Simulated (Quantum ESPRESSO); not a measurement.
**Iridium (Fm-3m): phonons and their coupling to the electrons**

Wanted: the coupling constant λ of Iridium (Fm-3m) at ambient pressure.

Calculated with Quantum ESPRESSO 7.5; DFT PBE, scalar-relativistic, plane waves, PseudoDojo norm-conserving pseudopotentials.

The database entry behind the starting cell differs from later determinations by our own check (0.1 to 0.3 % short, probably kX units), so it need not match the best structure at ambient conditions.

## (1) The structure

It takes space group Fm-3m (No. 225, cubic). Conventional cell: a = 3.831 Å, b = 3.831 Å, c = 3.831 Å, α = 90.00°, β = 90.00°, γ = 90.00°. Nearest to Ir lie 12 Ir at 2.71 Å.

## (2) A first look

A cheap run with smearing and empty bands tells whether the crystal has a gap, which decides between fixed occupations and smearing later on.

The input, probe.in:

```
 &control
    calculation='scf',
    prefix='x',
    outdir='./tmp',
    pseudo_dir='./pseudo',
    tprnfor=.true.,
    tstress=.true.,
    verbosity='high',
 /
 &system
    ibrav=0,
    nat=1,
    ntyp=1,
    ecutwfc=68.0,
    occupations='smearing',
    smearing='gaussian',
    degauss=0.01,
 /
 &electrons
    conv_thr=1.0d-07,
    mixing_beta=0.7,
    electron_maxstep=100,
 /
ATOMIC_SPECIES
 Ir    192.2170  Ir.upf
CELL_PARAMETERS angstrom
     0.000000000    1.915600000    1.915600000
     1.915600000    0.000000000    1.915600000
     1.915600000    1.915600000    0.000000000
ATOMIC_POSITIONS crystal
 Ir     0.000000000   0.000000000   0.000000000
K_POINTS automatic
 8 8 8 0 0 0
```

On the command line:

```console
$ OMP_NUM_THREADS=1 mpirun -n 4 pw.x -nk 4 -in probe.in > probe.out
```

The log of the run:

```text
[banners, grids, parts of the stress and lines that vanish by symmetry left out]
Program PWSCF v.7.5
     Message from routine setup:
     using ibrav=0 with symmetry is DISCOURAGED, use correct ibrav instead
[...]
kinetic-energy cutoff     =      68.0000  Ry
     charge density cutoff     =     272.0000  Ry
     scf convergence threshold =      1.0E-07
[...]
Exchange-correlation= PBE
                           (   1   4   3   4   0   0   0)
[...]
48 Sym. Ops., with inversion, found
[...]
(     0          1          0      )
                  (     0          0          1      )
[...]
( -0.0000000  1.0000000  0.0000000 )
                  ( -0.0000000  0.0000000  1.0000000 )
[...]
(     1          0         -1      )
                  (     0          0         -1      )
[...]
(  1.0000000 -0.0000000 -0.0000000 )
                  (  0.0000000 -1.0000000 -0.0000000 )
[...]
(    -1          1          0      )
                  (     0          1         -1      )
[...]
( -1.0000000  0.0000000 -0.0000000 )
                  ( -0.0000000  1.0000000 -0.0000000 )
[...]
number of k points=    29  Gaussian smearing, width (Ry)=  0.0100
[...]
End of self-consistent calculation
[...]
the Fermi energy is    26.1636 ev
!    total energy              =    -230.31301118 Ry
[...]
convergence has been achieved in   5 iterations
[...]
atom    1 type  1   force =     0.00000000    0.00000000    0.00000000
[...]
Total force =     0.000000     Total SCF correction =     0.000000
[...]
total   stress  (Ry/bohr**3)                   (kbar)     P=      125.45
[...]
XML data file, charge density, pseudopotentials, collected wavefunctions

   JOB DONE.
```

Run time: 1.6 s. Hardware: 4 MPI ranks of Arm Neoverse V2, shared host; 6.3 s of CPU time.

Numbers from this step:

| Property | Result |
| --- | --- |
| volume per atom | 14.06 Å³ |
| pressure | 12.54 GPa |
| gap on the k-mesh | 0 eV |

No gap opens on this mesh, so smearing is kept; the start stands at 13 GPa.

## (3) Relaxation

The relaxation runs at a cutoff a fifth above that of the response, since stress converges more slowly with the basis than frequencies do. Forces and stress are brought to rest with tight thresholds.

The input, relax.in:

```
 &control
    calculation='vc-relax',
    prefix='x',
    outdir='./tmp',
    pseudo_dir='./pseudo',
    tprnfor=.true.,
    tstress=.true.,
    forc_conv_thr=2.0d-05,
    etot_conv_thr=1.0d-07,
    nstep=40,
 /
 &system
    ibrav=0,
    nat=1,
    ntyp=1,
    ecutwfc=82,
    occupations='smearing',
    smearing='mv',
    degauss=0.02,
 /
 &electrons
    conv_thr=1.0d-11,
    mixing_beta=0.7,
    electron_maxstep=100,
 /
 &ions
 /
 &cell
    press_conv_thr=0.2,
 /
ATOMIC_SPECIES
 Ir    192.2170  Ir.upf
CELL_PARAMETERS angstrom
     0.000000000    1.915600000    1.915600000
     1.915600000    0.000000000    1.915600000
     1.915600000    1.915600000    0.000000000
ATOMIC_POSITIONS crystal
 Ir     0.000000000   0.000000000   0.000000000
K_POINTS automatic
 16 16 16 0 0 0
```

On the command line:

```console
$ OMP_NUM_THREADS=1 mpirun -n 4 pw.x -nk 4 -in relax.in > relax.out
```

The log of the run:

```text
[banners, grids, parts of the stress and lines that vanish by symmetry left out]
[banner, memory and clock lines left out]
Program PWSCF v.7.5

[...]
kinetic-energy cutoff     =      82.0000  Ry
     charge density cutoff     =     328.0000  Ry
     scf convergence threshold =      1.0E-11
[...]
energy convergence thresh.=      1.0E-07
     force convergence thresh. =      2.0E-05
     press convergence thresh. =      2.0E-01
     Exchange-correlation= PBE
                           (   1   4   3   4   0   0   0)
[...]
48 Sym. Ops., with inversion, found
[...]
number of k points=   145  Marzari-Vanderbilt smearing, width (Ry)=  0.0200
[...]
End of self-consistent calculation
[...]
the Fermi energy is    26.1311 ev
!    total energy              =    -230.31768912 Ry
[...]
convergence has been achieved in   7 iterations
[...]
atom    1 type  1   force =     0.00000000    0.00000000    0.00000000
     Total force =     0.000000     Total SCF correction =     0.000000
[...]
total   stress  (Ry/bohr**3)                   (kbar)     P=      111.67
[...]
number of bfgs steps    =   0
[...]
CELL_PARAMETERS (angstrom)
[...]
ATOMIC_POSITIONS (crystal)
Ir               0.0000000000        0.0000000000        0.0000000000
[...]
New effective cutoffs (rho, wfc):  315.54   78.96
[...]
End of self-consistent calculation
[...]
the Fermi energy is    24.3344 ev
!    total energy              =    -230.31794275 Ry
[...]
convergence has been achieved in   6 iterations
[...]
atom    1 type  1   force =     0.00000000    0.00000000    0.00000000
     Total force =     0.000000     Total SCF correction =     0.000000
[...]
total   stress  (Ry/bohr**3)                   (kbar)     P=      -86.76
[...]
number of bfgs steps    =   1
[...]
CELL_PARAMETERS (angstrom)
[...]
ATOMIC_POSITIONS (crystal)
Ir               0.0000000000        0.0000000000        0.0000000000
[...]
New effective cutoffs (rho, wfc):  320.85   80.29
[...]
End of self-consistent calculation
[...]
the Fermi energy is    25.1205 ev
!    total energy              =    -230.31874039 Ry
[...]
convergence has been achieved in   6 iterations
[...]
atom    1 type  1   force =     0.00000000    0.00000000    0.00000000
     Total force =     0.000000     Total SCF correction =     0.000000
[...]
total   stress  (Ry/bohr**3)                   (kbar)     P=       -5.61
[...]
number of bfgs steps    =   2
[...]
CELL_PARAMETERS (angstrom)
[...]
ATOMIC_POSITIONS (crystal)
Ir               0.0000000000        0.0000000000        0.0000000000
[...]
New effective cutoffs (rho, wfc):  321.22   80.38
[...]
End of self-consistent calculation
[...]
the Fermi energy is    25.1749 ev
!    total energy              =    -230.31874341 Ry
[...]
convergence has been achieved in   6 iterations
[...]
atom    1 type  1   force =     0.00000000    0.00000000    0.00000000
     Total force =     0.000000     Total SCF correction =     0.000000
[...]
total   stress  (Ry/bohr**3)                   (kbar)     P=        0.32
[...]
number of bfgs steps    =   3
[...]
small trust_radius: resetting bfgs history
[...]
CELL_PARAMETERS (angstrom)
[...]
ATOMIC_POSITIONS (crystal)
Ir               0.0000000000        0.0000000000        0.0000000000
[...]
New effective cutoffs (rho, wfc):  321.19   80.37
[...]
End of self-consistent calculation
[...]
the Fermi energy is    25.1701 ev
!    total energy              =    -230.31874341 Ry
[...]
convergence has been achieved in   4 iterations
[...]
atom    1 type  1   force =     0.00000000    0.00000000    0.00000000
     Total force =     0.000000     Total SCF correction =     0.000000
[...]
total   stress  (Ry/bohr**3)                   (kbar)     P=       -0.21
[...]
number of bfgs steps    =   4
[...]
Message from routine bfgs :: compute_trust_radius:
[...]
small trust_radius: resetting bfgs history
[...]
CELL_PARAMETERS (angstrom)
[...]
ATOMIC_POSITIONS (crystal)
Ir               0.0000000000        0.0000000000        0.0000000000
[...]
New effective cutoffs (rho, wfc):  321.21   80.38
[...]
End of self-consistent calculation
[...]
the Fermi energy is    25.1735 ev
!    total energy              =    -230.31874341 Ry
[...]
convergence has been achieved in   4 iterations
[...]
atom    1 type  1   force =     0.00000000    0.00000000    0.00000000
     Total force =     0.000000     Total SCF correction =     0.000000
[...]
total   stress  (Ry/bohr**3)                   (kbar)     P=        0.17
[...]
bfgs converged in   6 scf cycles and   5 bfgs steps
[...]
End of BFGS Geometry Optimization
     Final enthalpy           =    -230.3187434130 Ry
     File ./tmp/x.bfgs deleted, as requested
[...]
CELL_PARAMETERS (angstrom)
[...]
ATOMIC_POSITIONS (crystal)
Ir               0.0000000000        0.0000000000        0.0000000000
[...]
Final scf calculation at the relaxed structure.
[...]
kinetic-energy cutoff     =      82.0000  Ry
     charge density cutoff     =     328.0000  Ry
     scf convergence threshold =      1.0E-13
[...]
press convergence thresh. =      2.0E-01
     Exchange-correlation= PBE
                           (   1   4   3   4   0   0   0)
[...]
48 Sym. Ops., with inversion, found
[...]
number of k points=   145  Marzari-Vanderbilt smearing, width (Ry)=  0.0200
[...]
End of self-consistent calculation
[...]
the Fermi energy is    25.1735 ev
!    total energy              =    -230.31874672 Ry
[...]
convergence has been achieved in   9 iterations
[...]
atom    1 type  1   force =     0.00000000    0.00000000    0.00000000
     Total force =     0.000000     Total SCF correction =     0.000000
[...]
total   stress  (Ry/bohr**3)                   (kbar)     P=        0.17
[...]
XML data file, charge density, pseudopotentials, collected wavefunctions
```

Wall time 39 s (4 MPI ranks).

The steps of the relaxation:

| step | energy less that of the first step (eV) | largest force (eV/Å) | pressure (GPa) | volume (Å³) |
| --- | --- | --- | --- | --- |
| 1 | 0.0000 | 0.0000 | 11.17 | 14.06 |
| 2 | -0.0035 | 0.0000 | -8.68 | 14.87 |
| 3 | -0.0143 | 0.0000 | -0.56 | 14.51 |
| 4 | -0.0143 | 0.0000 | 0.03 | 14.48 |
| 5 | -0.0143 | 0.0000 | -0.02 | 14.48 |
| 6 | -0.0143 | 0.0000 | 0.02 | 14.48 |
| 7 | -0.0144 | 0.0000 | 0.02 | 14.48 |

| conventional cell, symmetrised | before | after | change |
| --- | --- | --- | --- |
| a (Å) | 3.831 | 3.869 | +1.0 % |
| b (Å) | 3.831 | 3.869 | +1.0 % |
| c (Å) | 3.831 | 3.869 | +1.0 % |
| volume (Å³/atom) | 14.06 | 14.48 | +3.0 % |

Final coordinates:

```cif
data_structure
_symmetry_space_group_name_H-M 'P 1'
_symmetry_Int_Tables_number 1
_cell_length_a 2.7360
_cell_length_b 2.7360
_cell_length_c 2.7360
_cell_angle_alpha 60.000
_cell_angle_beta 60.000
_cell_angle_gamma 60.000
_cell_volume 14.48
loop_
_atom_site_label
_atom_site_type_symbol
_atom_site_fract_x
_atom_site_fract_y
_atom_site_fract_z
_atom_site_occupancy
Ir1 Ir 0.00000 0.00000 0.00000 1
```

The last row of the table of steps is pw.x's closing run on a basis chosen anew for the final cell, so its energy can jump.

Numbers from this step:

```
volume per atom : 14.48 Å³
pressure        : 0.017 GPa
```

The volume changes by +3.0 % from the cell with which this run began.

## (4) Ground state

The response is built on this ground state, so it is converged far tighter than an energy would need. Smearing stays on, as the first look found no gap above 0.3 eV.

The input, scf.in:

```
 &control
    calculation='scf',
    prefix='x',
    outdir='./tmp',
    pseudo_dir='./pseudo',
    tprnfor=.true.,
    tstress=.true.,
 /
 &system
    ibrav=0,
    nat=1,
    ntyp=1,
    ecutwfc=68.0,
    occupations='smearing',
    smearing='mv',
    degauss=0.02,
 /
 &electrons
    conv_thr=1.0d-12,
    mixing_beta=0.7,
    electron_maxstep=100,
 /
ATOMIC_SPECIES
 Ir    192.2170  Ir.upf
CELL_PARAMETERS angstrom
     0.000000000    1.934646677    1.934646677
     1.934646677    0.000000000    1.934646677
     1.934646677    1.934646677    0.000000000
ATOMIC_POSITIONS crystal
 Ir     0.000000000   0.000000000   0.000000000
K_POINTS automatic
 16 16 16 0 0 0
```

On the command line:

```console
$ OMP_NUM_THREADS=1 mpirun -n 4 pw.x -nk 4 -in scf.in > scf.out
```

The log of the run:

```text
[banners, grids, parts of the stress and lines that vanish by symmetry left out]
[banner, memory and clock lines left out]
Program PWSCF v.7.5

[...]
kinetic-energy cutoff     =      68.0000  Ry
     charge density cutoff     =     272.0000  Ry
     scf convergence threshold =      1.0E-12
[...]
Exchange-correlation= PBE
                           (   1   4   3   4   0   0   0)
[...]
48 Sym. Ops., with inversion, found
[...]
number of k points=   145  Marzari-Vanderbilt smearing, width (Ry)=  0.0200
[...]
End of self-consistent calculation
[...]
the Fermi energy is    25.1735 ev
!    total energy              =    -230.31870730 Ry
[...]
convergence has been achieved in   8 iterations
[...]
atom    1 type  1   force =     0.00000000    0.00000000    0.00000000
     Total force =     0.000000     Total SCF correction =     0.000000
[...]
total   stress  (Ry/bohr**3)                   (kbar)     P=       -0.28
[...]
XML data file, charge density, pseudopotentials, collected wavefunctions
```

Elapsed: 6.9 s, on 4 MPI ranks; 27 s of CPU time.

This step gave:

- pressure: -0.02800 GPa

The cell stands at -0.028 GPa, close enough for phonons.

## (5) Levels on a dense mesh

The coupling is a sum over pairs of states at the Fermi level and needs a much denser mesh than the density does.

scf_fit.in, as its differences from scf.in of step 4:

```diff
@@ -16,5 +16,6 @@
     degauss=0.02,
+    la2F=.true.,
  /
  &electrons
-    conv_thr=1.0d-12,
+    conv_thr=1.0d-10,
     mixing_beta=0.7,
@@ -31,2 +32,2 @@
 K_POINTS automatic
- 16 16 16 0 0 0
+ 48 48 48 0 0 0
```

On the command line:

```console
$ OMP_NUM_THREADS=1 mpirun -n 4 pw.x -nk 4 -in scf_fit.in > scf_fit.out
```

The log of the run:

```text
[banners, grids, parts of the stress and lines that vanish by symmetry left out]
[banner, memory and clock lines left out]
Program PWSCF v.7.5

[...]
kinetic-energy cutoff     =      68.0000  Ry
     charge density cutoff     =     272.0000  Ry
     scf convergence threshold =      1.0E-10
[...]
Exchange-correlation= PBE
                           (   1   4   3   4   0   0   0)
[...]
48 Sym. Ops., with inversion, found
[...]
number of k points=  2769  Marzari-Vanderbilt smearing, width (Ry)=  0.0200
[...]
End of self-consistent calculation
[...]
the Fermi energy is    25.1404 ev
!    total energy              =    -230.31912595 Ry
[...]
convergence has been achieved in   7 iterations
[...]
atom    1 type  1   force =     0.00000000    0.00000000    0.00000000
     Total force =     0.000000     Total SCF correction =     0.000000
[...]
total   stress  (Ry/bohr**3)                   (kbar)     P=       -3.68
[...]
XML data file, charge density, pseudopotentials, collected wavefunctions
```

Run time: 1.7 min. Hardware: 4 MPI ranks; 7 min of CPU time.

Read from the output:

| Item | Value |
| --- | --- |
| pressure | -0.3680 GPa |

## (6) Ground state

The run on the dense mesh left its levels for the electron-phonon sums; ph.x needs the ground state on the coarse mesh, so pw.x runs once more in the same folder.

scf.in is that of step 4.

On the command line:

```console
$ OMP_NUM_THREADS=1 mpirun -n 4 pw.x -nk 4 -in scf.in > scf.out
```

The log of the run:

```text
[banners, grids, parts of the stress and lines that vanish by symmetry left out]
[banner, memory and clock lines left out]
Program PWSCF v.7.5

[...]
kinetic-energy cutoff     =      68.0000  Ry
     charge density cutoff     =     272.0000  Ry
     scf convergence threshold =      1.0E-12
[...]
Exchange-correlation= PBE
                           (   1   4   3   4   0   0   0)
[...]
48 Sym. Ops., with inversion, found
[...]
number of k points=   145  Marzari-Vanderbilt smearing, width (Ry)=  0.0200
[...]
End of self-consistent calculation
[...]
the Fermi energy is    25.1735 ev
!    total energy              =    -230.31870730 Ry
[...]
convergence has been achieved in   8 iterations
[...]
atom    1 type  1   force =     0.00000000    0.00000000    0.00000000
     Total force =     0.000000     Total SCF correction =     0.000000
[...]
total   stress  (Ry/bohr**3)                   (kbar)     P=       -0.28
[...]
XML data file, charge density, pseudopotentials, collected wavefunctions
```

Wall time 7 s (4 MPI ranks).

Read from the output:

| Quantity | Value |
| --- | --- |
| pressure | -0.02800 GPa |

[end of part 1 of 3]

[Host names and launcher messages were left out of these logs when they were recorded.]

[Logs are printed without paths, hosts, clocks, repeated set-up lines and the standing remarks that a program may print on its own settings, such as how far it seeks lower states.]

[Hosts, paths, dates, database ids (printed as entryN), source tags and the programs' standing remarks are cut or masked in the printed files.]
